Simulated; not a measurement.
# Simulated STM of V monolayer on W(100), started ferromagnetic, part 3 of 3

Wanted: filled- and empty-state images of V monolayer on W(100), started ferromagnetic.

Plane-wave DFT, PBE, built-in PAW (the session's first sound run).

So far, work function, upper face (eV): step 2 (relaxation) 3.53.

## Step 3: Images and spectra (continued)

Level of this step: plane-wave DFT, PBE, built-in PAW; Tersoff-Hamann images.

Spin polarisation of the vacuum states at 4 A against energy, zero at the Fermi level:

```
energy (eV)  mean over the cell  over the first top atom  over the second top atom  over V (atom 11)  over W (atom 9)
      -1.90               0.420                    0.398                     0.398             0.398            0.432
      -1.70               0.307                    0.364                     0.364             0.364            0.260
      -1.50               0.616                    0.619                     0.619             0.619            0.611
      -1.30               0.538                    0.531                     0.531             0.531            0.543
      -1.10               0.149                    0.125                     0.125             0.125            0.155
      -0.90               0.183                    0.230                     0.230             0.230            0.134
      -0.70              0.0957                   0.0875                    0.0875            0.0875           0.0901
      -0.50               0.787                    0.823                     0.823             0.823            0.751
      -0.30               0.830                    0.875                     0.875             0.875            0.785
      -0.10               0.578                    0.696                     0.696             0.696            0.468
      -0.05               0.633                    0.772                     0.772             0.772            0.508
       0.05               0.769                    0.850                     0.850             0.850            0.689
       0.10               0.513                    0.617                     0.617             0.617            0.410
       0.30               0.465                    0.497                     0.497             0.497            0.426
       0.50              -0.466                   -0.444                    -0.444            -0.444           -0.493
       0.70               0.192                    0.250                     0.250             0.250            0.131
       0.90             -0.0765                   0.0766                    0.0766            0.0766           -0.260
       1.10              -0.449                   -0.318                    -0.318            -0.318           -0.606
       1.30              -0.323                   -0.218                    -0.218            -0.218           -0.451
       1.50              -0.537                   -0.479                    -0.479            -0.479           -0.612
       1.70              -0.710                   -0.667                    -0.667            -0.667           -0.760
       1.90              -0.782                   -0.805                    -0.805            -0.805           -0.746
```

States from 0 to 0.5 eV. The planar mean of the window's density by height over the top atom:

```csv
height over the top atom (Å),planar mean of the window's density (e/Å³)
1.50,0.00943
1.75,0.00688
2.00,0.00488
2.25,0.00340
2.50,0.00233
2.75,0.00158
3.00,0.00106
3.25,7.0e-4
3.50,4.6e-4
3.75,3.0e-4
4.00,2.0e-4
4.25,1.3e-4
4.50,8.1e-5
4.75,5.1e-5
5.00,3.3e-5
5.25,2.1e-5
5.50,1.3e-5
5.75,8.1e-6
6.00,5.1e-6
6.25,3.2e-6
6.50,2.0e-6
6.75,1.2e-6
7.00,7.6e-7
```

Projected DOS per atom over height of the atomic layer and energy from the Fermi level. Layers: W2 W2 W2 W2 W2 V2 from below.

Values in states/eV, 22 rows by 6 columns, each cell a mean:
```
0.67 1.37 1.41 1.19 1.58 1.32
0.52 0.87 1.12 1.11 1.11 0.93
0.85 0.97 1.29 1.40 1.40 2.09
1.91 1.09 1.40 1.32 1.10 2.19
1.87 1.12 1.06 0.86 0.80 1.72
1.16 0.79 0.69 0.56 0.73 2.30
1.06 0.55 0.44 0.53 0.49 2.18
1.31 0.40 0.52 0.44 0.47 1.71
2.24 0.43 0.51 0.45 0.40 1.60
2.59 0.66 0.59 0.66 0.54 2.51
0.96 0.43 0.32 0.45 0.57 1.12
0.81 0.60 0.70 0.96 0.88 1.31
1.34 1.05 1.24 1.38 1.61 1.54
1.28 1.15 1.23 1.08 1.81 1.35
1.37 1.20 1.24 0.85 1.42 0.76
1.27 1.54 1.39 1.14 1.47 0.64
0.91 1.56 1.43 1.76 1.82 0.92
0.33 0.76 0.64 0.89 1.16 0.62
0.66 1.11 0.70 0.66 0.60 0.15
1.48 1.56 1.14 1.22 0.83 0.19
0.30 0.61 0.82 0.87 0.69 0.14
0.29 0.70 0.94 0.91 0.67 0.15
```
Columns: height of the atomic layer (Å) from 8.5 to 16.3 (not evenly spaced); rows upwards: energy from the Fermi level (eV) from -4.97 to 3.08.

Site moment by atom:

```csv
atom,site moment (μB)
W1,-0.02
W2,-0.02
W3,0.00
W4,0.00
W5,0.03
W6,0.03
W7,0.03
W8,0.03
W9,-0.15
W10,-0.15
V11,1.26
V12,1.26
```

Spin density in the ca plane at fractional y = 0.000, with atoms of W and V within 0.2 Å of it.

Values in units of 1e-1 e/Å³, 7 rows by 16 columns, each cell a mean:
```
 0.0  0.0  0.0  0.0  0.0  0.1  0.0  0.2  4.8  2.8  0.1  0.0  0.0  0.0  0.0  0.0
 0.0  0.0  0.0  0.0  0.0  0.1 -0.1  0.0  0.6  0.4  0.1  0.0  0.0  0.0  0.0  0.0
 0.0  0.0  0.0  0.0  0.1  0.0 -0.1 -0.3 -0.1  0.0  0.0  0.0  0.0  0.0  0.0  0.0
 0.0  0.0  0.0  0.0  0.0  0.0 -0.3 -0.2 -0.3  0.0  0.0  0.0  0.0  0.0  0.0  0.0
 0.0  0.0  0.0  0.0  0.1  0.1 -0.1 -0.3  0.0  0.1  0.0  0.0  0.0  0.0  0.0  0.0
 0.0  0.0  0.0  0.0  0.0  0.1  0.0  0.0  1.3  0.9  0.1  0.0  0.0  0.0  0.0  0.0
 0.0  0.0  0.0  0.0  0.0  0.0  0.0  0.2  6.8  3.7  0.1  0.0  0.0  0.0  0.0  0.0
```
Columns run along c (16.0 Å, from fractional 0.31 to 0.95 of the cell), rows up along a (4.5 Å). Atoms in or near the plane, at fractional coordinates: W at (0.34, 0.50), W at (0.41, 0.00), W at (0.47, 0.50), W at (0.53, 0.00), W at (0.60, 0.50), V at (0.65, 0.00).

Band density in the ca plane at fractional y = 0.000, with atoms of W and V within 0.2 Å of it.

Ten steps, logarithmic in the rise over the least value, from '0' (0.00 Å⁻³) to '9' (0.12 Å⁻³), each cell a mean:
```
00111233320112333321125898421000000000000000
12233333321122344321124666421000000000000000
33444322112233332211123333321000000000000000
45665421123443322122233333221000000000000000
56666421134444321124333332211000000000000000
46666421234344321024332232211000000000000000
56666421134444321124332332211000000000000000
46666421124443321123333332211000000000000000
34555321123333322111223333221000000000000000
22333332212222333211124454321000000000000000
11122333321112344321125787421000000000000000
00011233310011333211125998421000000000000000
```
Columns run along c (16.0 Å, from fractional 0.31 to 0.95 of the cell), rows up along a (4.5 Å). Atoms in or near the plane, at fractional coordinates: W at (0.34, 0.50), W at (0.41, 0.00), W at (0.47, 0.50), W at (0.53, 0.00), W at (0.60, 0.50), V at (0.65, 0.00).

Band density in the ca plane at fractional y = 0.000, with atoms of W and V within 0.2 Å of it.

Ten steps, logarithmic in the rise over the least value, from '0' (0.0 Å⁻³) to '9' (1.0 Å⁻³), each cell a mean:
```
11112333421112333321125898521000000000000000
22223333321122334311124666421000000000000000
33444332212222232211123443321000000000000000
45565421113333221112233322211000000000000000
46666421123433211123333222110000000000000000
45555421133333211023332221110000000000000000
46666421133333211123332222110000000000000000
46666421123433221123333222111000000000000000
34454421112332222111223333211000000000000000
22333332221222333211124555321000000000000000
11122333421112334321125787421000000000000000
11111233311112233321125998421000000000000000
```
Columns run along c (16.0 Å, from fractional 0.31 to 0.95 of the cell), rows up along a (4.5 Å). Atoms in or near the plane, at fractional coordinates: W at (0.34, 0.50), W at (0.41, 0.00), W at (0.47, 0.50), W at (0.53, 0.00), W at (0.60, 0.50), V at (0.65, 0.00).

By hand: a state at energy E under a flat barrier decays with κ = 0.512 √(barrier in eV) Å⁻¹. For the window at +0.1 V the mean barrier is 3.52 − (+0.05) = 3.47 eV, so κ = 0.95 Å⁻¹ for states at the zone centre; the fit gives 0.91 Å⁻¹. It is smaller, as where the barrier has not reached its full height so near the surface.

Over the biases and setpoints the corrugation runs from 0.011 to 0.22 Å.

## Step 4: Varying the input

A run with a changed input: it repeats the earlier run that gave the images with kpoints.mp_grid.grid from [14, 14, 1] to [4, 4, 1]; its output block differs too.

The input, input.yaml:

```yaml
crystal:
  lattice:
    - [4.4689148571, 0.0, 0.0]
    - [0.0, 4.4689148571, 0.0]
    - [0.0, 0.0, 24.8473333333]
  atoms:
    - { symbol: W, position: [0.0, 0.5, 0.3420890236] }
    - { symbol: W, position: [0.5, 0.0, 0.3420890236] }
    - { symbol: W, position: [0.0, 0.0, 0.4056773363] }
    - { symbol: W, position: [0.5, 0.5, 0.4056773363] }
    - { symbol: W, position: [0.0, 0.5, 0.4699371355] }
    - { symbol: W, position: [0.5, 0.0, 0.4699371355] }
    - { symbol: W, position: [0.0, 0.0, 0.5342344074] }
    - { symbol: W, position: [0.5, 0.5, 0.5342344074] }
    - { symbol: W, position: [0.0, 0.5, 0.5992119059] }
    - { symbol: W, position: [0.5, 0.0, 0.5992119059] }
    - { symbol: V, position: [0.0, 0.0, 0.6547651282], spin: 3.0 }
    - { symbol: V, position: [0.5, 0.5, 0.6547651282], spin: 3.0 }
magnetization:
  spin_polarized: true
kpoints:
  mp_grid: { grid: [4, 4, 1] }
hamiltonian:
  xc: pbe
scf:
  occupations: { method: fermi_dirac, width: 0.05 }
  convergence: { dr2_threshold: 1.0e-09 }
  n_extra_bands: 25
efield:
  axis: 3
  dipole_correction: true
  ramp_position: 0.97
  ramp_width: 0.06
output:
  band_densities: [{ e_range: [-0.5, 0] }, { e_range: [0, 0.5] }]
  write_potential: true
  write_density: true
  volumetric_format: npy
```

Run with:

```console
> dft run input.yaml --threads 4 --pin off --max-ram 6144MiB --backend cpu --events-out ev --progress --plain --runs-dir out
```

Numbers of over 12 decimals in the logs are rounded to 6 here.

Output:

```text
[...]
Crystal: 12 atoms, lattice volume = 496.231 Å³
Basis set: ecut = 420 eV, 9795 PW (Γ)
Bands: 108, of which v1, the nominal top of the filled ones, is band 83 counted from 1 (82 counted from 0)
Symmetry: 16 space group operations
k-points: 6 of 16
[...]
Starting moments: Σ|m| = 6 μB on 2 of 12 sites
[...]
SCF iter   1: F=—  HF=-109673.536189 eV  |F-HF|=—  |Δ(HF+E_count)|=         —  Δρ=4.87e-2 (↑4.87e-2 ↓3.53e-2)  dr2=1.12e2  dr2_m=5.31e0  M=1.793 μB ∫|m|=2.551 μB  β_m=0.43  ethr=3.10e-3  p=0.000 e·Å  D=4.63e-8 V/Å  ΔV_dip=-0.00 eV  dr2_dipole=1.76e1  V_vac-E_F(+/−)=7.08/7.08 eV  ⟨swp⟩=9.7  Hψ=6468  notcnv=0  defer=2
[...]
SCF iter  21: F=-109664.501471 eV  HF=-109664.501471 eV  |F-HF|=5.82e-11  |Δ(HF+E_count)|=  1.60e-10  Δρ=6.37e-8 (↑4.11e-8 ↓6.37e-8)  dr2=1.99e-10  dr2_m=3.99e-12  M=2.612 μB ∫|m|=3.969 μB  ethr=1.00e-12  p=0.094 e·Å  D=3.42e-2 V/Å  ΔV_dip=-0.85 eV  dr2_dipole=2.55e-11  V_vac-E_F(+/−)=3.54/4.39 eV  ⟨swp⟩=11.8  Hψ=5100  notcnv=0
SCF 1 converged in 21 iterations: F = -109664.501471 eV  dr2 = 1.99e-10
[...]
SCF converged after 21 iterations
Magnetization: 2.6124 μB (84.3062 up, 81.6938 down)
Absolute magnetization: 3.9698 μB (∫|ρ↑−ρ↓|, with the PAW one-centre terms)
[...]
Per-site moments (μB) at R_I (Å): [(-0.054582, 1.128864), (-0.054582, 1.128864), (0.016797, 1.128864), (0.016797, 1.128864), (0.021882, 1.132852), (0.021882, 1.132852), (0.044273, 1.133075), (0.044273, 1.133075), (-0.152266, 1.083405), (-0.152266, 1.083405), (1.284988, 1.083405), (1.284988, 1.083405)]
Free energy (F): -109664.501471 eV
[...]
Internal energy: -109664.420757 eV  (E = F + TS)
E sigma→0 (E₀):  -109664.461114 eV
Entropy (-TS):   -0.080714 eV (-6.726 meV/atom)
Fermi energy:    5.694997 eV
Dipole field:    D = 0.034195 V/Å  (p = 0.093775 e·Å, saw-weighted, corrected)
Work function:   Φ+ = 3.5362 eV   Φ− = 4.3858 eV
[...]
--- Band table (eV; the first three rows and the last of 12) ---
  k-point 0 ↑: bands = [... 79 lower, 5.3794, 5.3794, 5.4006, 5.4972, 5.5986, 6.1556, 6.1556, 6.3121, ... 21 higher]
  k-point 1 ↑: bands = [... 79 lower, 5.3932, 5.3950, 5.4397, 5.4411, 5.9278, 5.9572, 5.9606, 6.2201, ... 21 higher]
  k-point 2 ↑: bands = [... 79 lower, 4.3623, 5.2678, 5.2678, 5.4551, 5.4551, 5.6814, 5.6814, 5.9491, ... 21 higher]
  k-point 5 ↓: bands = [... 79 lower, 5.4797, 5.8155, 5.8155, 5.8664, 5.8664, 6.3336, 6.3336, 6.4266, ... 21 higher]
--- Band densities, each state counted as filled ---
  window                                       electrons  max residual (eV)  cut levels
  e_range: [-0.5, 0]                 4.937500 + 3.687500             2.9e-6           0
  e_range: [0, 0.5]                  2.125000 + 1.750000             1.2e-5           0
```

Run time: 41 s. Hardware: 4 threads of Arm Neoverse V1, shared host; peak memory 1.6 GiB; 2.6 min of CPU time.

```
                                                   quantity  this run  earlier run  difference
                             work function, upper face (eV)     3.536        3.515       0.021
                             work function, lower face (eV)     4.386        4.245        0.14
                              dipole along the normal (e·Å)   0.09377      0.08059       0.013
                                          total moment (μB)     2.612        2.655      -0.043
                             decay constant at -0.5 V (Å⁻¹)    0.9575       0.9639     -0.0064
               corrugation at -0.5 V, setpoint from 3 Å (Å)   0.02770      0.03679     -0.0091
corrugation at -0.5 V, setpoint from 3 Å, polarised tip (Å)   0.04337      0.03579      0.0076
                             decay constant at +0.5 V (Å⁻¹)    0.8782       0.8700      0.0083
               corrugation at +0.5 V, setpoint from 3 Å (Å)   0.06884       0.1019      -0.033
```

What moves beyond 0.01 in its unit (for the dipole 0.5 % and 5e-5 e·Å, for corrugations under 0.1 Å a tenth of their size): dipole along the normal (+0.0132 e·Å), work function, lower face (+0.141 eV), corrugation at +0.5 V, setpoint from 3 Å (-0.0331 Å), corrugation at -0.5 V, setpoint from 3 Å (-0.00909 Å) and total moment (-0.0426 μB), among others.

The change shows in the results, which are not taken further.

## Step 5: Results

| Property | Result |
| --- | --- |
| work function | 3.52 eV |
| filled states, sample bias -0.1 V, setpoint the mean density at 3 Å | corrugation 0.16 Å, highest over W |
| filled states, sample bias -0.1 V, setpoint the mean density at 4.5 Å | corrugation 0.061 Å, highest over W |
| filled states, sample bias -0.5 V, setpoint the mean density at 3 Å | corrugation 0.037 Å, highest 1.6 Å off the nearest upper atom (V) |
| filled states, sample bias -0.5 V, setpoint the mean density at 4.5 Å | corrugation 0.028 Å, highest over W |
| filled states, sample bias -1 V, setpoint the mean density at 3 Å | corrugation 0.089 Å, highest over W |
| filled states, sample bias -1 V, setpoint the mean density at 4.5 Å | corrugation 0.044 Å, highest over W |
| empty states, sample bias +0.1 V, setpoint the mean density at 3 Å | corrugation 0.060 Å, highest 1.6 Å off the nearest upper atom (V) |
| empty states, sample bias +0.1 V, setpoint the mean density at 4.5 Å | corrugation 0.030 Å, highest over W |
| empty states, sample bias +0.5 V, setpoint the mean density at 3 Å | corrugation 0.10 Å, highest over V |
| empty states, sample bias +0.5 V, setpoint the mean density at 4.5 Å | corrugation 0.011 Å, highest over V |
| empty states, sample bias +1 V, setpoint the mean density at 3 Å | corrugation 0.22 Å, highest over V |
| empty states, sample bias +1 V, setpoint the mean density at 4.5 Å | corrugation 0.045 Å, highest over V |

In words: The bright spots lie over W or, by bias and height, over a site between the upper atoms in the filled states and over a site between the upper atoms or, by bias and height, over W or, by bias and height, over V in the empty states, with corrugations from 0.011 to 0.22 Å. Between 3 and 5 Å the density falls as exp(−2κz) with κ from 0.87 to 1.00 Å⁻¹, so the current drops by a factor of 5.7 to 7.4 per ångström. A spin-polarised tip changes the corrugation; over all biases run the largest change is from 0.16 to 0.084 Å. Windows of 0.1 eV or less hold few states of the mesh, so their images are sensitive to sampling. The Tersoff-Hamann model takes an s-wave tip and leaves out forces between tip and sample. The in-plane cell was held at the value typed in, not relaxed. The magnetic order is the one reached from the typed start; other orders were not compared. Spin-orbit coupling is left out, which matters for the bands of elements this heavy.

[Logs are printed without paths, hosts, clocks, repeated set-up lines and the standing remarks that a program may print on its own settings, such as how far it seeks lower states.]

[Hosts, paths, dates, database ids (printed as entryN), source tags and the programs' standing remarks are cut or masked in the printed files.]
